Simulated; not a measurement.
# Band gap of TeWS (2H monolayer (Janus)) from density functionals to GW, part 2 of 2

Wanted: a ladder of band gaps for TeWS (2H monolayer (Janus)), cheapest first.

Density functionals, hybrids and G0W0, plane waves, PAW. Known limits of the many-body steps: not at the basis limit; coarse mesh for a sheet; no spin-orbit coupling.

So far. Step 4 (HSE06 on the 6×6×1 mesh): The gap stands +0.51 eV against PBEsol. Step 5 (PBE0 on the 6×6×1 mesh): The gap stands +1.19 eV against PBEsol.

In doubt: masses and optical values from hybrid runs of this build are listed as unsure (step 7), which bears on the screening that GW takes from such a start.

## Step 6: G0W0@PBEsol, 6×6×1 mesh, 554 empty bands, screening to 90 eV, PAW set soft_1 files

G0W0 replaces the xc potential by the self-energy, built once from these orbitals. Only a window of levels is corrected, while the sums run over the empty bands that the input names. This step takes PAW set soft_1 files.

This step: G0W0 on PBEsol, plane waves, PAW; PAW set soft_1.

The input, input.yaml:

```yaml
crystal:
  lattice:
    - [3.3167093228, 0.0, 0.0]
    - [-1.6583546614, 2.8723545305, 0.0]
    - [0.0, 0.0, 30.0]
  atoms:
    - { symbol: W, position: [0.3333333333, 0.6666666667, 0.5071411286] }
    - { symbol: S, position: [0.6666666667, 0.3333333333, 0.5563709437] }
    - { symbol: Te, position: [0.6666666667, 0.3333333333, 0.4436290563] }
  periodic: [true, true, false]
kpoints:
  mp_grid: { grid: [6, 6, 1] }
hamiltonian:
  xc: pbesol
  pseudopotentials: { kind: paw, paw: { folder: soft_1 }, xc_functional: pbe }
scf:
  occupations: { method: fixed }
  convergence: { dr2_threshold: 1.0e-10 }
gw:
  n_empty_bands: 554
  ecut_chi: 90.0
  qp_bands: [v2, c2]
  qp_kpoints: band_edges
  screening: { model: contour_deformation }
```

Started as:

```bash
$ dft run input.yaml --threads 4 --pin off --max-ram 17510MiB --backend cpu --events-out ev --progress --plain --runs-dir out
```

Numbers of over 12 decimals in the logs are rounded to 6 here.

Log:

```text
[...]
Crystal: 3 atoms, lattice volume = 285.803 Å³
Basis set: ecut = 420 eV, 5657 PW (Γ)
Bands: 22, of which v1, the nominal top of the filled ones, is band 18 counted from 1 (17 counted from 0)
Symmetry: 6 space group operations
[...]
k-points: 7 of 36 (time reversal used)
[...]
1    20     -2.3419   -13.2235    -4.1003   -17.8573  0.7237    -1.7976    -1.8085  root
[...]
6    17     -7.2902   -18.8660     2.1520   -16.3259  0.7064    -7.6794    -7.6782  root
     6    18     -5.3801   -17.8174     0.3418   -17.3425  0.7273    -5.5136    -5.5132  root
     6    19     -3.6985   -15.2265    -3.7347   -19.5152  0.7206    -3.1355    -3.1446  root
     6    20     -2.6183   -13.0126    -3.9297   -17.4595  0.7270    -2.0911    -2.1011  root
[key lines of the parts left out:]
SCF converged after 14 iterations
Free energy (F): -18045.302888 eV
Fermi energy:    -5.085951 eV
```

Run time: 5.7 min. Hardware: 4 threads of Arm Neoverse V2, shared host; peak memory 5.6 GiB.

Numbers from this step:

* bands summed: 572
* plane waves in the screening matrix: 593
* G0W0 gap on the mesh: 2.074 eV
* k of the valence top: 0, 0, 0
* k of the conduction bottom: 0.1667, 0.1667, 0
* starting gap on the mesh: 1.368 eV
* least direct G0W0 gap on the computed points: 2.369 eV

The gap on the mesh goes from 1.37 eV to 2.07 eV, a correction of +0.71 eV. Between the two edge states, bare exchange in place of the xc potential would open the gap by 4.87 eV, and correlation takes back 4.16 eV. The start differs from the 1.34 eV found before because this mesh misses an edge.

## Step 7: G0W0@HSE06, 6×6×1 mesh, 257 empty bands, screening to 54 eV, PAW set soft_1 files

The same correction from a different start measures what one shot leaves open. Bands and cutoff are not those of the step before, so part of the change comes from them.

This step: G0W0 on HSE06, plane waves, PAW; PAW set soft_1.

input.yaml, the sections that differ from step 6:

```yaml
hamiltonian:
  xc: hse06
  pseudopotentials: { kind: paw, paw: { folder: soft_1 } }
scf:
  occupations: { method: fixed }
gw:
  n_empty_bands: 257
  ecut_chi: 54.0
  qp_bands: [v2, c2]
  qp_kpoints: band_edges
  screening: { model: contour_deformation }
# crystal, kpoints: as in step 6
```

Log:

```text
[...]
Crystal: 3 atoms, lattice volume = 285.803 Å³
Basis set: ecut = 420 eV, 5657 PW (Γ)
Bands: 22, of which v1, the nominal top of the filled ones, is band 18 counted from 1 (17 counted from 0)
Symmetry: 6 space group operations
[...]
k-points: 7 of 36 (time reversal used)
[...]
1    19     -2.7287   -12.2200    -3.2227   -15.9552  0.7701    -2.2101    -2.2162  root
     1    20     -1.9861   -13.6859    -3.4689   -17.7052  0.7496    -1.4278    -1.4357  root
[...]
6    17     -7.9684   -18.7519     2.2051   -16.7507  0.7417    -7.7654    -7.7645  root
     6    18     -5.6769   -17.7393     0.5449   -17.3462  0.7607    -5.5254    -5.5250  root
     6    19     -3.5045   -15.0772    -3.3023   -18.9770  0.7556    -2.8997    -2.9071  root
     6    20     -2.3159   -12.7007    -3.5195   -16.7169  0.7617    -1.8131    -1.8193  root
[key lines of the parts left out:]
Free energy (F): -18274.992378 eV
Fermi energy:    -5.414283 eV
```

Elapsed: 3.4 min, on 4 threads; peak memory 4 GiB.

Numbers from this step:

- bands summed: 275
- plane waves in the screening matrix: 209
- G0W0 gap on the mesh: 2.293 eV
- k of the valence top: 0, 0, 0
- k of the conduction bottom: 0.1667, 0.1667, 0
- starting gap on the mesh: 1.888 eV
- least direct G0W0 gap on the computed points: 2.618 eV

Against the run with 6×6×1 mesh, 554 empty bands, screening to 90 eV, PAW set soft_1 files on PBEsol, the gap moves by +0.22 eV, while the start moved by +0.52 eV.

## Step 8: Gap and cost by level

Times are wall times on 4 threads of Arm Neoverse V2, shared host, good to a factor of about two. G0W0 rows are gaps on the mesh, lowered by the amount that the mesh misses the start's edges, a rough step that assumes the same correction there, and left as they are where G0W0 moved an edge. Each GW time includes its own self-consistent start, and the row with a band path holds that path's cost.

```csv
level,mesh,"empty bands, cutoff",gap (eV),least direct gap (eV),time
PBEsol,6×6×1,-,1.34,1.68,3.6 s
PBEsol+SOC,9×9×1,-,1.21,1.43,25 s
HSE06,6×6×1,-,1.85,2.17,52 s
PBE0,6×6×1,-,2.53,2.83,52 s
G0W0@PBEsol,6×6×1,"554, 90 eV",2.05,-,5.7 min
G0W0@HSE06,6×6×1,"257, 54 eV",2.26,-,3.4 min
```

## Step 9: Results

```json
{"PBEsol": "1.34 eV", "PBEsol+SOC": "1.21 eV", "HSE06": "1.85 eV", "PBE0": "2.53 eV", "G0W0@PBEsol": "2.05 eV (572 bands)", "G0W0@HSE06": "2.26 eV (275 bands)", "how G0W0 is read": "gap on the mesh, lowered by the amount that the mesh misses the start's edges, a rough step that assumes the same correction there", "known limits": "not at the basis limit; coarse mesh for a sheet; no spin-orbit coupling"}
```

What this shows: The lowest rung within 0.25 eV of G0W0@PBEsol is HSE06 (1.85 eV). Of the functionals, HSE06 lies nearest G0W0@PBEsol (−0.20 eV), at 0.15 times its time. The G0W0 values span 0.21 eV over their starting points, which themselves span 0.51 eV; the highest and lowest are at different counts of bands, so the spread is not like for like. PBE0 lies 0.68 eV above HSE06, from the long-range exchange that HSE06 screens away. Spin-orbit coupling changes the PBEsol gap by −0.13 eV; only rows marked SOC hold it. The G0W0 rows differ in bands and cutoff, so their differences hold a basis part of either sign. Bands and cutoff are finite, so the gap is not at the basis limit. The miss can reach some tenths of an eV and take either sign; the mesh is an error of its own. The mesh in the plane is coarse for a sheet; gap and any exciton binding can still move on denser ones.

[Paths, hosts, dates, memory and timing lines, banners, echoed tables and standing remarks are left out of the program output.]

[Logs are printed without paths, hosts, clocks, repeated set-up lines and the standing remarks that a program may print on its own settings, such as how far it seeks lower states.]

[Runs of the session that timed out or met a known fault of the program may be left out.]

[Cells called generated may have been cut or substituted from an entry of the Crystallography Open Database or the Materials Project.]

[Hosts, paths, dates, database ids (printed as entryN), source tags and the programs' standing remarks are cut or masked in the printed files.]
